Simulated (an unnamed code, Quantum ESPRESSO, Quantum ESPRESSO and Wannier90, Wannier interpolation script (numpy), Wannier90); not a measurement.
**2H MnS2 monolayer: intrinsic Hall effects**

Wanted: a Wannier model of 2H MnS2 monolayer with spin–orbit coupling, checked against the run, and its Hall response.

Main program and level: Quantum ESPRESSO and Wannier90; PBE, plane waves, spinors with spin–orbit coupling; Wannier interpolation.

### Step 1. Starting point

The cell holds 3 atoms: 1 Mn and 2 S. Cell: a = 3.109 Å, b = 3.109 Å, c = 16.160 Å, α = 90.0°, β = 90.0°, γ = 120.0°. own sheet built from covalent radii, 13 A of vacuum; start for a relaxation. Vacuum lies along c.

 

### Step 2. Coarse relaxation

The built sheet is only a guess, so atoms and in-plane cell are relaxed first, cheaply: no spin–orbit coupling and a coarse mesh. The height of the cell is held.

input.yaml reads:

```yaml
crystal:
  lattice:
    - [3.10856, 0.0, 0.0]
    - [-1.55428, 2.692092, 0.0]
    - [0.0, 0.0, 16.16]
  atoms:
    - { symbol: Mn, position: [0.0, 0.0, 0.5], spin: 4.0 }
    - { symbol: S, position: [0.33333333, 0.66666667, 0.59777989] }
    - { symbol: S, position: [0.33333333, 0.66666667, 0.40222011] }
magnetization:
  spin_polarized: true
kpoints:
  mp_grid: { grid: [6, 6, 1] }
scf:
  occupations: { method: fermi_dirac, width: 0.05 }
  max_iter: 100
  lower_state_search: "off"
hamiltonian:
  xc: pbe
  pseudopotentials: { kind: paw, paw: { folder: soft_1 } }
relax:
  adjacent_minimum: "off"
  f_tol: 0.05
  max_steps: 40
  cell: { fix: [c, alpha, beta] }
```

The run is started by

```console
$ dft run input.yaml --threads 4 --pin off --max-ram 10240MiB --backend cpu --events-out ev --progress --plain --runs-dir out
```

Numbers of over 12 decimals in the logs are rounded to 6 here.

Output:

```text
Engine: dft, aarch64-unknown-linux-gnu
Pseudopotentials: kind: paw
Pseudopotential: Mn, paw, valence charge 15, recommended cutoff 420 eV (normal), soft_1/Mn.paw
Pseudopotential: S, paw, valence charge 6, recommended cutoff 420 eV (normal), soft_1/S.paw
Functional definition: PBE
  parameter kappa = 0.804
  parameter beta = 0.066725
[...]
cell:  # Å, volume = 132.8463 Å³
    - [3.080979, 0, 0]
    - [-1.540489, 2.668206, 0]
    - [0, 0, 16.16]
  atoms:
    - { symbol: Mn, position: [3.7007434429898756e-17, 3.2895496857430816e-17, 0.500000] }
    - { symbol: S, position: [0.333333, 0.666667, 0.588103] }
    - { symbol: S, position: [0.333333, 0.666667, 0.411897] }
[key lines of the parts left out:]
SCF converged after 9 iterations
Magnetization: 1.0001 μB (14.0001 up, 12.9999 down)
Free energy (F): -5704.327610 eV
Fermi energy:    0.313613 eV
P = ⅓ Tr σ = -0.0157 GPa (-0.157 kbar)
```

It took 6.3 s on 4 threads of Arm Neoverse V1, shared host; peak memory 0.33 GiB; 23 s of CPU time.

Step by step:

```
step  energy less that of the first step (eV)  largest force component (eV/Å)  pressure (GPa)  volume (Å³)
   1                                   0.0000                          1.9720           -4.54       135.24
   2                                  -0.3373                          0.3445           -1.54       137.97
   3                                  -0.3669                          0.1156            0.23       132.92
   4                                  -0.3678                          0.0167           -0.03       132.85
  5*                                  -0.3670                          0.0161           -0.02       132.85
```

Relaxation steps marked * repeat the geometry before them on a plane-wave basis chosen anew for their cell, so energy and pressure can jump there.

The run keeps the 12 symmetry operations that it works with, so distortions that break them were not tested.

```
cell as run  before  after  change
      a (Å)   3.109  3.081  -0.9 %
      b (Å)   3.109  3.081  -0.9 %
```

The atoms that moved most (Å, along periodic axes as changes of fractional coordinates times the final cell, across vacuum about the mean position):

| atom | dx | dy | dz | length |
| --- | --- | --- | --- | --- |
| S3 | 0.000 | 0.000 | 0.156 | 0.156 |
| S2 | 0.000 | 0.000 | -0.156 | 0.156 |

Final coordinates:

```xyz
3
Lattice="3.0810 0.0000 0.0000 -1.5405 2.6682 0.0000 0.0000 0.0000 16.1600" Properties=species:S:1:pos:R:3
Mn    0.0000    0.0000    8.0800
S     0.0000    1.7788    9.5037
S     0.0000    1.7788    6.6563
```

### Step 3. Relaxation

A finer mesh and a tighter force limit finish the relaxation; a new start also renews the basis for the changed cell.

input.yaml, the sections that differ from step 2:

```yaml
crystal:
  lattice:
    - [3.0809786497, 0.0, 0.0]
    - [-1.5404893249, 2.6682057792, 0.0]
    - [0.0, 0.0, 16.16]
  atoms:
    - { symbol: Mn, position: [0.0, 0.0, 0.5], spin: 4.0 }
    - { symbol: S, position: [0.3333333333, 0.6666666667, 0.5881029667] }
    - { symbol: S, position: [0.3333333333, 0.6666666667, 0.4118970333] }
kpoints:
  mp_grid: { grid: [9, 9, 1] }
relax:
  adjacent_minimum: "off"
  f_tol: 0.01
  max_steps: 60
  cell: { fix: [c, alpha, beta] }
# magnetization, scf, hamiltonian: as in step 2
```

Output:

```text
[...]
Crystal: 3 atoms, lattice volume = 132.846 Å³
Basis set: ecut = 420 eV, 2563 PW (Γ), exchange–correlation on 48×48×240 points (8 copies of the dense FFT grid, shifted against one another)
Bands: 20, of which v1, the nominal top of the filled ones, is band 14 counted from 1 (13 counted from 0)
Symmetry: 12 space group operations
[...]
--- Relaxed structure (2 steps of the walk, 2 accepted, 1 SCFs on fresh bases) ---
[...]
cell:  # Å, volume = 133.0347 Å³
    - [3.083163, 2.8888029783659073e-11, 0.0]
    - [-1.541581, 2.670097, 0.0]
    - [0.0, 0.0, 16.16]
  atoms:
    - { symbol: Mn, position: [0.0, -2.878355989888597e-17, 0.500000] }
    - { symbol: S, position: [0.333333, 0.666667, 0.587909] }
    - { symbol: S, position: [0.333333, 0.666667, 0.412091] }
[key lines of the parts left out:]
SCF converged after 9 iterations
Magnetization: 1.0003 μB (14.0001 up, 12.9999 down)
Free energy (F): -5704.345149 eV
Fermi energy:    0.278304 eV
P = ⅓ Tr σ = -0.0252 GPa (-0.252 kbar)
```

Wall time 5.9 s (4 threads); peak memory 0.36 GiB.

Little changed from the start: no atom moved by 0.005 Å and no cell edge by 0.1 %.

The relaxations use PAW potentials, the runs below norm-conserving ones.

### Step 4. Self-consistent run

Anomalous and spin Hall currents need spin–orbit coupling here, so the states are spinors from the start. The run fixes the density and the energy scale for the windows of the Wannier step. With the coupling on, the direction of the moments lowers the symmetry and decides which components may be finite.

Starting order: parallel moments, majority spin along (0.00, 0.00, 1.00).

scf.in reads:

```
&control
  calculation = 'scf', prefix = 'w', outdir = './tmp', pseudo_dir = './pseudo'
/
&system
  ibrav = 0, nat = 3, ntyp = 2
  ecutwfc = 82
  occupations = 'smearing', smearing = 'fd', degauss = 0.003675
  nbnd = 39
  noncolin = .true., lspinorb = .true.
  starting_magnetization(1) = 0.400, angle1(1) = 0.0000, angle2(1) = 0.0000
/
&electrons
  conv_thr = 1e-09, mixing_beta = 0.4, mixing_mode = 'plain', electron_maxstep = 100
/
CELL_PARAMETERS angstrom
 3.08316260 0.00000000 0.00000000
 -1.54158130 2.67009714 0.00000000
 0.00000000 0.00000000 16.16000000
ATOMIC_SPECIES
 Mn 1.0 Mn.upf
 S 1.0 S.upf
ATOMIC_POSITIONS crystal
 Mn 0.00000000 -0.00000000 0.50000000
 S 0.33333333 0.66666667 0.58790921
 S 0.33333333 0.66666667 0.41209079
K_POINTS automatic
 8 8 1 0 0 0
```

The run is started by

```console
$ OMP_NUM_THREADS=1 mpirun -n 4 pw.x -nk 4 -in scf.in > scf.out
```

Output:

```text
[excerpt: banner, timings and solver notes left out]
Program PWSCF v.7.5 starts
     bravais-lattice index     =            0
     lattice parameter (alat)  =       5.8263  a.u.
     unit-cell volume          =     897.7625 (a.u.)^3
     number of atoms/cell      =            3
     number of atomic types    =            2
     number of electrons       =        27.00
     number of Kohn-Sham states=           39
     kinetic-energy cutoff     =      82.0000  Ry
     charge density cutoff     =     328.0000  Ry
     scf convergence threshold =      1.0E-09
     mixing beta               =       0.4000
     number of iterations used =            8  plain     mixing
     Exchange-correlation= PBE
                           (   1   4   3   4   0   0   0)
     Noncollinear calculation with spin-orbit
     celldm(1)=   5.826333  celldm(2)=   0.000000  celldm(3)=   0.000000
     celldm(4)=   0.000000  celldm(5)=   0.000000  celldm(6)=   0.000000
     crystal axes: (cart. coord. in units of alat)
               a(1) = (   1.000000   0.000000   0.000000 )
               a(2) = (  -0.500000   0.866025   0.000000 )
               a(3) = (   0.000000   0.000000   5.241371 )
     reciprocal axes: (cart. coord. in units 2 pi/alat)
               b(1) = (  1.000000  0.577350 -0.000000 )
               b(2) = (  0.000000  1.154701  0.000000 )
               b(3) = (  0.000000 -0.000000  0.190790 )
     PseudoPot. # 1 for Mn read from file:
     ./pseudo/Mn.upf
     Pseudo is Norm-conserving + core correction, Zval = 15.0
     Generated using ONCVPSP code by D. R. Hamann
     PseudoPot. # 2 for S  read from file:
     ./pseudo/S.upf
     Pseudo is Norm-conserving + core correction, Zval =  6.0
     Generated using ONCVPSP code by D. R. Hamann
     atomic species   valence    mass     pseudopotential
     Mn               15.00     1.00000     Mn( 1.00)
     S                 6.00     1.00000     S ( 1.00)
     12 Sym. Ops. (no inversion) found
   Cartesian axes
     site n.     atom                  positions (alat units)
         1        Mn     tau(   1) = (   0.0000000   0.0000000   2.6206857  )
         2        S      tau(   2) = (  -0.0000000   0.5773503   3.0814505  )
         3        S      tau(   3) = (  -0.0000000   0.5773503   2.1599208  )
     number of k points=    15  Fermi-Dirac smearing, width (Ry)=  0.0037
                       cart. coord. in units 2pi/alat
        k(    1) = (   0.0000000   0.0000000   0.0000000), wk =   0.0156250
[... cut ...]
    -1.4700  -0.5860   0.1380   0.3401   1.1533   1.2500   1.4162   1.7606
     2.3486   2.7888   6.5439   6.6311   7.3613   7.4207   7.5246
          k =-0.1250 0.5052 0.0000 ( 11226 PWs)   bands (ev):
   -79.9606 -78.7455 -49.3899 -49.0619 -48.3569 -47.5977 -47.3171 -47.0641
   -13.0798 -13.0093 -12.0582 -11.9720  -6.2626  -6.2246  -5.2129  -5.1649
    -4.3275  -4.1443  -3.4469  -3.2219  -2.6428  -2.5730  -1.9171  -1.7266
    -1.5374  -0.4850  -0.3111   0.2609   1.0659   1.3375   1.7749   2.2440
     2.3837   2.8544   5.3541   5.5125   8.2825   8.2897   8.4432
          k =-0.2500 0.4330 0.0000 ( 11234 PWs)   bands (ev):
   -79.9606 -78.7455 -49.3904 -49.0617 -48.3563 -47.5965 -47.3172 -47.0655
   -13.1073 -13.0399 -12.0676 -11.9808  -5.7875  -5.7058  -5.0127  -4.8792
    -4.1053  -4.0201  -3.6930  -3.6334  -3.6124  -3.5469  -1.8499  -1.6770
    -1.5544  -0.3937  -0.3397   0.4182   1.1019   1.2295   1.4078   1.7657
     2.4140   2.9155   6.0006   6.1828   7.8005   7.8532   8.4157
          k =-0.2500 0.5774 0.0000 ( 11248 PWs)   bands (ev):
   -79.9599 -78.7448 -49.3944 -49.0616 -48.3603 -47.5993 -47.3165 -47.0712
   -12.7991 -12.7346 -11.8341 -11.7487  -5.7836  -5.7668  -5.3610  -5.2207
    -4.4730  -4.3747  -3.8796  -3.8073  -3.7063  -3.6718  -2.1013  -1.8266
    -1.3528  -0.6159  -0.1685   0.6558   0.8739   1.2379   1.6897   1.7885
     2.5190   3.0165   5.5103   5.6440   7.2717   7.3646   9.0586
     the Fermi energy is     0.2737 ev
!    total energy              =    -262.04977546 Ry
     estimated scf accuracy    <          7.9E-10 Ry
     smearing contrib. (-TS)   =      -0.00131947 Ry
     internal energy E=F+TS    =    -262.04845598 Ry
     The total energy is F=E-TS. E is the sum of the following terms:
     one-electron contribution =   -1061.58380889 Ry
     hartree contribution      =     532.96042941 Ry
     xc contribution           =     -49.22286496 Ry
     ewald contribution        =     315.79778845 Ry
     total magnetization       =    -0.00     0.00     1.00 Bohr mag/cell
     absolute magnetization    =     1.41 Bohr mag/cell
     convergence has been achieved in  18 iterations
     XML data file, charge density, pseudopotentials, collected wavefunctions
     Called by init_run:
     Called by electrons:
     Called by c_bands:
     Called by *egterg:
     Called by h_psi:
     General routines
     Parallel routines
=------------------------------------------------------------------------------=
   JOB DONE.
=------------------------------------------------------------------------------=
=------------------------------------------------------------------------------=
   JOB DONE.
=------------------------------------------------------------------------------=
```

Hardware: 4 MPI ranks.

Read from the output:

- Fermi energy: 0.2737 eV
- magnetization: 0, 0, 1 μB
- absolute magnetization: 1.41 μB

Spin moment in the sphere by atom:

```
atom  x (μB)  y (μB)  z (μB)  size
 Mn1    0.00    0.00    1.14  1.14
  S2    0.00    0.00   -0.07  0.07
  S3    0.00    0.00   -0.07  0.07
```

The largest moment ends at 1.1 μB, far under the largest typed one.

### Step 5. Reference path

A path that lies mostly off the mesh serves as the test of the interpolation.

bands.in reads:

```
&control
  calculation = 'bands', prefix = 'w', outdir = './tmp', pseudo_dir = './pseudo', verbosity = 'low'
/
&system
  ibrav = 0, nat = 3, ntyp = 2
  ecutwfc = 82
  occupations = 'smearing', smearing = 'fd', degauss = 0.003675
  nbnd = 39
  noncolin = .true., lspinorb = .true.
  starting_magnetization(1) = 0.400, angle1(1) = 0.0000, angle2(1) = 0.0000
/
&electrons
  conv_thr = 1e-09, mixing_beta = 0.4, mixing_mode = 'plain', electron_maxstep = 100, diago_full_acc = .true.
/
CELL_PARAMETERS angstrom
 3.08316260 0.00000000 0.00000000
 -1.54158130 2.67009714 0.00000000
 0.00000000 0.00000000 16.16000000
ATOMIC_SPECIES
 Mn 1.0 Mn.upf
 S 1.0 S.upf
ATOMIC_POSITIONS crystal
 Mn 0.00000000 -0.00000000 0.50000000
 S 0.33333333 0.66666667 0.58790921
 S 0.33333333 0.66666667 0.41209079
K_POINTS crystal_b
4
 0.00000000 0.00000000 0.00000000 10
 0.50000000 -0.00000000 0.00000000 10
 0.33333333 0.33333333 0.00000000 10
 0.00000000 0.00000000 0.00000000 10
```

The run is started by

```console
$ OMP_NUM_THREADS=1 mpirun -n 4 pw.x -nk 4 -in bands.in > bands.out
```

Output:

```text
[excerpt: banner, timings and solver notes left out]
[banner, memory and clock lines left out]
     bravais-lattice index     =            0
     lattice parameter (alat)  =       5.8263  a.u.
     unit-cell volume          =     897.7625 (a.u.)^3
     number of atoms/cell      =            3
     number of atomic types    =            2
     number of electrons       =        27.00
     number of Kohn-Sham states=           39
     kinetic-energy cutoff     =      82.0000  Ry
     charge density cutoff     =     328.0000  Ry
     Exchange-correlation= PBE
[...]
2.3891   2.4774   4.9212   4.9484   5.4161   5.4338   6.4051
          k = 0.0000 0.0000 0.0000 ( 11351 PWs)   bands (ev):
   -79.9669 -78.7520 -49.3526 -49.0626 -48.3153 -47.5654 -47.3237 -47.0154
   -15.1608 -15.0924 -13.6152 -13.5206  -6.0649  -5.9220  -3.0620  -3.0260
    -2.3518  -2.3377  -2.1289  -2.0753  -1.9203  -1.8366  -1.6027  -1.5449
    -1.1016   0.0922   2.0107   2.0866   2.1215   2.1502   2.1825   2.2581
     2.5467   2.5604   4.8484   4.8738   5.3485   5.3663   6.3282
     XML data file, pseudopotentials, collected wavefunctions
```

Hardware: 4 MPI ranks.

### Step 6. States on the Wannier mesh

This interface needs every point of a uniform mesh, without symmetry, and many empty states for the outer window.

nscf.in reads:

```
&control
  calculation = 'nscf', prefix = 'w', outdir = './tmp', pseudo_dir = './pseudo', verbosity = 'low'
/
&system
  ibrav = 0, nat = 3, ntyp = 2
  ecutwfc = 82
  occupations = 'smearing', smearing = 'fd', degauss = 0.003675
  nbnd = 102
  noncolin = .true., lspinorb = .true.
  starting_magnetization(1) = 0.400, angle1(1) = 0.0000, angle2(1) = 0.0000
  nosym = .true., noinv = .true.
/
&electrons
  conv_thr = 1e-09, mixing_beta = 0.4, mixing_mode = 'plain', electron_maxstep = 100, diago_full_acc = .true.
/
CELL_PARAMETERS angstrom
 3.08316260 0.00000000 0.00000000
 -1.54158130 2.67009714 0.00000000
 0.00000000 0.00000000 16.16000000
ATOMIC_SPECIES
 Mn 1.0 Mn.upf
 S 1.0 S.upf
ATOMIC_POSITIONS crystal
 Mn 0.00000000 -0.00000000 0.50000000
 S 0.33333333 0.66666667 0.58790921
 S 0.33333333 0.66666667 0.41209079
K_POINTS crystal
25
 0.0000000000 0.0000000000 0.0000000000 0.04000000
 0.0000000000 0.2000000000 0.0000000000 0.04000000
 0.0000000000 0.4000000000 0.0000000000 0.04000000
 ... (the rest of the uniform mesh)
```

The run is started by

```console
$ OMP_NUM_THREADS=1 mpirun -n 4 pw.x -nk 4 -in nscf.in > nscf.out
```

Output:

```text
[excerpt: banner, timings and solver notes left out]
[banner, memory and clock lines left out]
     bravais-lattice index     =            0
     lattice parameter (alat)  =       5.8263  a.u.
     unit-cell volume          =     897.7625 (a.u.)^3
     number of atoms/cell      =            3
     number of atomic types    =            2
     number of electrons       =        27.00
     number of Kohn-Sham states=          102
     kinetic-energy cutoff     =      82.0000  Ry
     charge density cutoff     =     328.0000  Ry
[...]
15.7026  15.7100  15.9764  15.9815  16.6526  16.6667  16.7520  16.7721
    16.8207  16.8358  17.4337  17.4391  18.0690  18.0994  18.2837  18.3309
    18.8591  18.9147  19.5651  19.5844  19.7611  19.7893  20.6711  20.6812
    21.0397  21.0916  21.2085  21.2314  21.6978  21.7728  22.7516  22.8080
    23.1786  23.1973  24.1009  24.1260  24.3582  24.3763
     the Fermi energy is     0.2368 ev
     (compare with:     0.2737 eV, computed in scf)
     XML data file, pseudopotentials, collected wavefunctions
```

Hardware: 4 MPI ranks.

### Step 7. The interface to Wannier90

Overlaps between neighbouring points give spreads and the position operator; the spin matrices serve the spin current.

pw2wan.in reads:

```
&inputpp
  outdir = './tmp', prefix = 'w', seedname = 'w'
  write_mmn = .true., write_amn = .true., write_spn = .true., spn_formatted = .true.
/
```

The run is started by

```console
$ OMP_NUM_THREADS=1 mpirun -n 4 pw2wannier90.x -in pw2wan.in > pw2wannier90.out
```

Output:

```text
[excerpt: banner, timings and solver notes left out]
[banner, memory and clock lines left out]
     Reading nscf_save data
     ./tmp/w.save/
     IMPORTANT: XC functional enforced from input :
     Exchange-correlation= PBE
                           (   1   4   3   4   0   0   0)
     Any further DFT definition will be discarded
     Please, verify this is what you really want
     Reading collected, re-writing distributed wavefunctions
      Spin CASE ( non-collinear )
  Wannier mode is: standalone
  -----------------
  *** Reading nnkp
  -----------------
[...]
0.000000    0.000000    2.620686  2  1  1    1.000000
[... cut ...]
  *** Compute  A projections
  Number of local k points =       25
  AMN calculated
  ---------------
  *** Compute  M
  ---------------
  Number of local k points =       25
  MMN calculated
  ------------------
  *** Compute  Spin
  ------------------
  Number of local k points =       25
  SPIN calculated
  *** Orbital terms are not computed
  *** SHC terms are not computed
  ----------------
  *** Write bands
  ----------------
  *** Plot info is not printed
  *** Parity info is not printed
  ------------
  *** Stop pp
  ------------
     Internal routines:
     Internal routines:
```

(Continued in part 2 of 3.)

[Logs and program files are shortened in this print: banners, set-up blocks, solver, clock and traceback lines can be left out without a mark of their own.]

[Logs are printed without paths, hosts, clocks, repeated set-up lines and the standing remarks that a program may print on its own settings, such as how far it seeks lower states.]

[Hosts, paths, dates, database ids (printed as entryN), source tags and the programs' standing remarks are cut or masked in the printed files.]

[Where a cell is said to come from a database of computed structures, the database is the Materials Project.]

[Lattice constants of own cells that a recipe calls measured were typed without a cited source.]
